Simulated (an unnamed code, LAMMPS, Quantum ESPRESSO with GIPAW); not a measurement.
# NMR parameters of a model of borophosphate glass, P8B4Na6O29, part 2 of 3

LAMMPS, the unnamed code and Quantum ESPRESSO with GIPAW; PBE.

So far: A classical quench; Relaxation by DFT.

**3. Electric field gradients**

Nuclei with spin above ½ feel the field gradient, which sets the width and offset of their lines. It is a ground-state property, so one SCF run gives it.

This step: DFT, PBE, plane waves, PAW, scalar-relativistic, field gradients; PAW set soft_1, on the relaxed atoms.

Contents of input.yaml:

```yaml
crystal:
  lattice:
    - [8.40608484, -0.03449303, 0.11190758]
    - [-0.03449303, 8.33688154, -0.17138818]
    - [0.11190758, -0.17138818, 8.69656999]
  atoms:
    - { symbol: P, position: [0.302335, 0.62871521, 0.57170929] }
    - { symbol: P, position: [0.46331686, 0.39384351, 0.76358756] }
[... 39 atom lines left out ...]
    - { symbol: O, position: [0.12416793, 0.62776544, 0.50239777] }
    - { symbol: O, position: [0.4132235, 0.62394943, 0.43434042] }
    - { symbol: O, position: [0.70573624, -0.00462984, 0.15242342] }
    - { symbol: O, position: [0.87965659, 0.8043161, 0.58334191] }
    - { symbol: O, position: [0.11894144, 0.95564033, 0.65516584] }
    - { symbol: O, position: [0.41677443, 0.76716765, 0.06762977] }
  symmetry: { detect: false }
kpoints:
  mp_grid: { grid: [2, 2, 2] }
scf:
  occupations: { method: fixed }
hamiltonian:
  xc: pbe
  pseudopotentials: { kind: paw, frozen_core: stored, paw: { folder: soft_1 } }
output:
  forces: true
  stress: true
  efg: { quadrupole_moments_barn: { B: 0.04059, Na: 0.104, O: -0.02558 } }
  write_density: true
  write_potential: true
  elf: true
  volumetric_format: npy
```

Command:

```bash
dft run input.yaml --threads 4 --pin off --max-ram 14336MiB --backend cpu --events-out ev --progress --plain --runs-dir out
```

Output:

```text
[... set-up, SCF cycles and energies left out ...]
--- PAW observables at the nuclei: V_zz in 10²¹ V/m², potentials from the cell's mean, atoms counted from 1 ---
  atom   1  P  V_zz =    -6.435244   η = 0.7323   by run symmetry: not_imposed
            electrostatic potential = -1485.587506 V   contact ρ = none
  atom   2  P  V_zz =    -8.311209   η = 0.9184   by run symmetry: not_imposed
            electrostatic potential = -1486.701178 V   contact ρ = none
  atom   3  P  V_zz =    -4.754636   η = 0.1431   by run symmetry: not_imposed
            electrostatic potential = -1486.309831 V   contact ρ = none
  atom   4  P  V_zz =    +7.153169   η = 0.8825   by run symmetry: not_imposed
            electrostatic potential = -1487.074807 V   contact ρ = none
  atom   5  P  V_zz =    -4.980612   η = 0.9584   by run symmetry: not_imposed
            electrostatic potential = -1486.085476 V   contact ρ = none
  atom   6  P  V_zz =    -4.982863   η = 0.9865   by run symmetry: not_imposed
            electrostatic potential = -1485.873587 V   contact ρ = none
  atom   7  P  V_zz =    -6.438892   η = 0.9681   by run symmetry: not_imposed
            electrostatic potential = -1485.885812 V   contact ρ = none
  atom   8  P  V_zz =    -4.184052   η = 0.2616   by run symmetry: not_imposed
            electrostatic potential = -1486.520684 V   contact ρ = none
  atom   9  B  V_zz =    -0.413011   η = 0.4126   by run symmetry: not_imposed   C_q = -0.4054 MHz
            electrostatic potential = -317.741722 V   contact ρ = none
  atom  10  B  V_zz =    -0.746018   η = 0.8724   by run symmetry: not_imposed   C_q = -0.7322 MHz
            electrostatic potential = -317.602373 V   contact ρ = none
  atom  11  B  V_zz =    -0.882992   η = 0.3281   by run symmetry: not_imposed   C_q = -0.8666 MHz
            electrostatic potential = -317.498434 V   contact ρ = none
  atom  12  B  V_zz =    +0.274055   η = 0.9584   by run symmetry: not_imposed   C_q = +0.2690 MHz
            electrostatic potential = -317.471859 V   contact ρ = none
  atom  13  Na V_zz =    +0.721562   η = 0.9241   by run symmetry: not_imposed   C_q = +1.8145 MHz
            electrostatic potential = -976.275772 V   contact ρ = none
  atom  14  Na V_zz =    -0.394693   η = 0.9567   by run symmetry: not_imposed   C_q = -0.9925 MHz
            electrostatic potential = -976.978536 V   contact ρ = none
  atom  15  Na V_zz =    +0.895879   η = 0.7813   by run symmetry: not_imposed   C_q = +2.2529 MHz
            electrostatic potential = -976.491860 V   contact ρ = none
  atom  16  Na V_zz =    -1.660069   η = 0.9174   by run symmetry: not_imposed   C_q = -4.1746 MHz
            electrostatic potential = -976.371393 V   contact ρ = none
  atom  17  Na V_zz =    +0.928129   η = 0.5120   by run symmetry: not_imposed   C_q = +2.3340 MHz
            electrostatic potential = -976.902278 V   contact ρ = none
  atom  18  Na V_zz =    -1.318400   η = 0.7880   by run symmetry: not_imposed   C_q = -3.3154 MHz
            electrostatic potential = -976.291172 V   contact ρ = none
  atom  19  O  V_zz =   +11.886337   η = 0.5735   by run symmetry: not_imposed   C_q = -7.3520 MHz
            electrostatic potential = -617.766719 V   contact ρ = none
  atom  20  O  V_zz =   +13.087402   η = 0.4726   by run symmetry: not_imposed   C_q = -8.0948 MHz
            electrostatic potential = -617.640097 V   contact ρ = none
  atom  21  O  V_zz =   +13.195139   η = 0.4866   by run symmetry: not_imposed   C_q = -8.1615 MHz
            electrostatic potential = -617.214143 V   contact ρ = none
  atom  22  O  V_zz =   +12.211665   η = 0.4590   by run symmetry: not_imposed   C_q = -7.5532 MHz
            electrostatic potential = -617.701410 V   contact ρ = none
  atom  23  O  V_zz =   +13.583313   η = 0.5950   by run symmetry: not_imposed   C_q = -8.4016 MHz
            electrostatic potential = -616.908925 V   contact ρ = none
  atom  24  O  V_zz =   +14.060102   η = 0.1332   by run symmetry: not_imposed   C_q = -8.6965 MHz
            electrostatic potential = -617.971336 V   contact ρ = none
  atom  25  O  V_zz =   +12.274532   η = 0.6020   by run symmetry: not_imposed   C_q = -7.5921 MHz
[...]
atom  26  O  V_zz =    +9.004921   η = 0.0731   by run symmetry: not_imposed   C_q = -5.5697 MHz
[...]
atom  27  O  V_zz =    +8.736049   η = 0.3695   by run symmetry: not_imposed   C_q = -5.4034 MHz
[...]
atom  28  O  V_zz =    +8.345535   η = 0.4025   by run symmetry: not_imposed   C_q = -5.1619 MHz
[...]
atom  29  O  V_zz =   +11.734604   η = 0.7351   by run symmetry: not_imposed   C_q = -7.2581 MHz
[...]
atom  30  O  V_zz =   +14.060417   η = 0.1296   by run symmetry: not_imposed   C_q = -8.6967 MHz
[...]
atom  31  O  V_zz =   +13.357864   η = 0.4062   by run symmetry: not_imposed   C_q = -8.2621 MHz
[...]
atom  32  O  V_zz =    +8.768338   η = 0.2608   by run symmetry: not_imposed   C_q = -5.4234 MHz
[...]
atom  33  O  V_zz =   +13.835301   η = 0.1834   by run symmetry: not_imposed   C_q = -8.5574 MHz
[...]
atom  34  O  V_zz =   +14.005660   η = 0.4898   by run symmetry: not_imposed   C_q = -8.6628 MHz
[...]
atom  35  O  V_zz =   +14.264184   η = 0.3179   by run symmetry: not_imposed   C_q = -8.8227 MHz
[...]
atom  36  O  V_zz =    +9.199527   η = 0.2012   by run symmetry: not_imposed   C_q = -5.6901 MHz
[...]
atom  37  O  V_zz =   +13.313458   η = 0.3228   by run symmetry: not_imposed   C_q = -8.2347 MHz
[...]
atom  38  O  V_zz =    +8.805702   η = 0.2713   by run symmetry: not_imposed   C_q = -5.4465 MHz
[...]
atom  39  O  V_zz =    +9.151003   η = 0.1528   by run symmetry: not_imposed   C_q = -5.6601 MHz
[...]
atom  40  O  V_zz =   +13.520305   η = 0.2757   by run symmetry: not_imposed   C_q = -8.3626 MHz
            electrostatic potential = -617.906703 V   contact ρ = none
  atom  41  O  V_zz =    +8.303664   η = 0.2238   by run symmetry: not_imposed   C_q = -5.1360 MHz
            electrostatic potential = -618.810209 V   contact ρ = none
  atom  42  O  V_zz =   +15.911757   η = 0.1581   by run symmetry: not_imposed   C_q = -9.8418 MHz
            electrostatic potential = -616.383022 V   contact ρ = none
  atom  43  O  V_zz =    +8.680203   η = 0.1692   by run symmetry: not_imposed   C_q = -5.3689 MHz
            electrostatic potential = -618.430191 V   contact ρ = none
  atom  44  O  V_zz =   +13.477556   η = 0.2661   by run symmetry: not_imposed   C_q = -8.3362 MHz
            electrostatic potential = -618.301946 V   contact ρ = none
  atom  45  O  V_zz =   +12.871087   η = 0.6888   by run symmetry: not_imposed   C_q = -7.9610 MHz
            electrostatic potential = -617.494937 V   contact ρ = none
  atom  46  O  V_zz =   +12.321332   η = 0.4331   by run symmetry: not_imposed   C_q = -7.6210 MHz
            electrostatic potential = -618.553936 V   contact ρ = none
  atom  47  O  V_zz =    +8.715958   η = 0.1984   by run symmetry: not_imposed   C_q = -5.3910 MHz
            electrostatic potential = -618.743143 V   contact ρ = none
--- Band table (eV; the first three rows and the last of 8) ---
[...]
```

The job ended after 37 s (4 threads of Arm Neoverse V1, shared host; peak memory 2.5 GiB; 2.4 min of CPU time).

The largest coupling is 9.8 MHz, on O42 (bridging P-O-P).

**4. Ground state in pw.x**

The magnetic response is built on the occupied wave functions of its own program, converged tightly since errors pass straight into the currents. One k-point at (¼, ¼, ¼) stands for the zone, which converges faster than Γ at the same cost.

A patched development version of Quantum ESPRESSO. The PAW files were made with ld1.x from the pslibrary 1.0.0 recipes, with GIPAW reconstruction switched on.

Contents of scf.in:

```
&control
  calculation = 'scf'
  prefix = 'x'
  outdir = './tmp/'
  pseudo_dir = './'
/
&system
  ibrav = 0
  nat = 47
  ntyp = 4
  ecutwfc = 70
  ecutrho = 420
  nbnd = 140
  nosym = .true.
/
&electrons
  conv_thr = 1.0d-09
  mixing_beta = 0.7
  electron_maxstep = 100
/
ATOMIC_SPECIES
  P 30.974 P.pbe-n-kjpaw_psl.1.0.0-gipaw.UPF
  B 10.810 B.pbe-n-kjpaw_psl.1.0.0-gipaw.UPF
  Na 22.990 Na.pbe-spn-kjpaw_psl.1.0.0-gipaw.UPF
  O 15.999 O.pbe-n-kjpaw_psl.1.0.0-gipaw.UPF
CELL_PARAMETERS angstrom
  8.40608484 -0.03449303 0.11190758
  -0.03449303 8.33688154 -0.17138818
  0.11190758 -0.17138818 8.69656999
ATOMIC_POSITIONS crystal
  P 0.30233500 0.62871521 0.57170929
  P 0.46331686 0.39384351 0.76358756
  P 0.96509971 0.67897734 0.96070827
  P 0.57656354 0.11938115 0.21174188
  P 0.08649141 0.06923200 0.27280314
  P 0.33529293 0.92319793 0.05401664
  P 0.92793709 0.63312652 0.51912362
  P 0.89806502 0.17815392 0.79683865
  B 0.85300439 -0.00582895 0.06286513
  B 0.97470074 0.95747801 0.57492930
  B 0.18059743 0.85699003 0.76920858
  B 0.77409099 0.48409172 0.76738630
  Na 0.59130725 0.99013238 0.59467233
  Na 0.18054680 0.31980506 0.03003696
  Na 0.60097092 0.55252014 0.08627739
  Na 0.21910896 0.64631876 0.23791240
  Na 0.22968453 0.19967376 0.58037604
  Na 0.63642381 0.41946094 0.43147870
  O 0.86804006 0.09296953 0.63106438
  O 0.80511205 0.60341274 0.89398603
  O 0.43567267 0.08278848 0.07797129
  O -0.02776854 0.10257386 0.14024567
  O 0.31028962 0.46983141 0.66435774
  O 0.90954182 0.82623894 0.06212220
  O 0.60792132 0.50843684 0.71218744
  O 0.47568260 0.22916672 0.68751126
  O 0.06471587 0.23790135 0.81318688
  O 0.86135647 0.58700356 0.36717260
  O 0.32446011 0.77221914 0.68780653
  O 0.00272204 -0.02177784 0.40300195
  O 0.88833763 0.50365083 0.63887778
  O 0.51177848 0.07061074 0.36555521
  O 0.24732060 0.95338279 0.90301903
  O 0.20545878 0.93001254 0.19735195
  O 0.06824880 0.73374831 0.81975141
  O 0.05313122 0.56325400 0.05376898
  O 0.77626796 0.31896026 0.81840226
  O 0.41927324 0.41813817 0.93017417
  O 0.62006637 0.29372277 0.19546815
  O 0.83341376 0.04698859 0.90619192
  O 0.17430556 0.21986174 0.31744889
  O 0.12416793 0.62776544 0.50239777
  O 0.41322350 0.62394943 0.43434042
  O 0.70573624 -0.00462984 0.15242342
  O 0.87965659 0.80431610 0.58334191
  O 0.11894144 0.95564033 0.65516584
  O 0.41677443 0.76716765 0.06762977
K_POINTS crystal
  1
  0.25 0.25 0.25 1
```

Command:

```bash
mpirun -np 4 pw.x -in scf.in > scf.out
```

Output:

```text
bravais-lattice index     =            0
     lattice parameter (alat)  =      15.8867  a.u.
     unit-cell volume          =    4110.4100 (a.u.)^3
     number of atoms/cell      =           47
     number of atomic types    =            4
     number of electrons       =       280.00
     number of Kohn-Sham states=          140
     kinetic-energy cutoff     =      70.0000  Ry
     charge density cutoff     =     420.0000  Ry
     scf convergence threshold =      1.0E-09
     mixing beta               =       0.7000
     number of iterations used =            8  plain     mixing
     Exchange-correlation= SLA-PW-PBX-PBC
                           (   1   4   3   4   0   0   0)
[...]
P                 5.00    30.97400     P ( 1.00)
     B                 3.00    10.81000     B ( 1.00)
     Na                9.00    22.99000     Na( 1.00)
     O                 6.00    15.99900     O ( 1.00)

     No symmetry found
[...]
number of k points=     1
[...]
Dense  grid:   597535 G-vectors     FFT dimensions: ( 108, 108, 108)

     Smooth grid:   325203 G-vectors     FFT dimensions: (  90,  90,  90)

     Check: negative core charge=   -0.000001

     Initial potential from superposition of free atoms

     starting charge     279.9598, renormalised to     280.0000
     Starting wfcs are  194 randomized atomic wfcs

     Self-consistent Calculation

     iteration #  1     ecut=    70.00 Ry     beta= 0.70
     Davidson diagonalization with overlap
     ethr =  1.00E-02,  avg # of iterations =  2.0

     total energy              =   -2348.57881024 Ry
     estimated scf accuracy    <      13.01332835 Ry

     iteration #  2     ecut=    70.00 Ry     beta= 0.70
     Davidson diagonalization with overlap
     ethr =  4.65E-03,  avg # of iterations =  7.0

     total energy              =   -2355.13942366 Ry
     estimated scf accuracy    <       6.85548433 Ry

     iteration #  3     ecut=    70.00 Ry     beta= 0.70
     Davidson diagonalization with overlap
     ethr =  2.45E-03,  avg # of iterations =  4.0

     total energy              =   -2356.69206369 Ry
     estimated scf accuracy    <       1.53336105 Ry

     iteration #  4     ecut=    70.00 Ry     beta= 0.70
     Davidson diagonalization with overlap
     ethr =  5.48E-04,  avg # of iterations =  6.0

     total energy              =   -2356.88096021 Ry
     estimated scf accuracy    <       0.48868421 Ry

     iteration #  5     ecut=    70.00 Ry     beta= 0.70
     Davidson diagonalization with overlap
     ethr =  1.75E-04,  avg # of iterations =  6.0

     total energy              =   -2357.20092829 Ry
     estimated scf accuracy    <       0.02779815 Ry

     iteration #  6     ecut=    70.00 Ry     beta= 0.70
     Davidson diagonalization with overlap
     ethr =  9.93E-06,  avg # of iterations = 11.0

     total energy              =   -2357.24748488 Ry
     estimated scf accuracy    <       0.08082363 Ry

[...]
total energy              =   -2357.25897575 Ry
[...]
iteration # 22     ecut=    70.00 Ry     beta= 0.70
     Davidson diagonalization with overlap
     ethr =  8.88E-13,  avg # of iterations = 16.0

     total energy              =   -2357.25897577 Ry
     estimated scf accuracy    <       0.00000002 Ry

     iteration # 23     ecut=    70.00 Ry     beta= 0.70
     Davidson diagonalization with overlap
     ethr =  8.88E-13,  avg # of iterations =  7.0

     total energy              =   -2357.25897577 Ry
     estimated scf accuracy    <          2.9E-09 Ry

     iteration # 24     ecut=    70.00 Ry     beta= 0.70
     Davidson diagonalization with overlap
     ethr =  8.88E-13,  avg # of iterations =  3.0

     End of self-consistent calculation
     [one-electron energies left out]

!    total energy              =   -2357.25897577 Ry
     total all-electron energy =    -11989.794209 Ry
     estimated scf accuracy    <          3.4E-10 Ry

     The total energy is the sum of the following terms:
     one-electron contribution =   -1079.89357461 Ry
     hartree contribution      =     684.70287807 Ry
     xc contribution           =    -356.07917311 Ry
     ewald contribution        =    -880.64435898 Ry
     one-center paw contrib.   =    -725.34474714 Ry

     convergence has been achieved in  24 iterations
[...]
JOB DONE.
```

[end of part 2 of 3]

[Banner, clock, file and message-heading lines were taken out of the pw.x and gipaw.x logs.]

[Logs are printed without paths, hosts, clocks, repeated set-up lines and the standing remarks that a program may print on its own settings, such as how far it seeks lower states.]

[Hosts, paths, dates, database ids (printed as entryN), source tags and the programs' standing remarks are cut or masked in the printed files.]

[Where a shifted k mesh is named, it is that of the shielding runs; field gradients and relaxations by the unnamed code can have run on the unshifted mesh.]

[This study's Quantum ESPRESSO runs used a patched development version (8.0dev).]
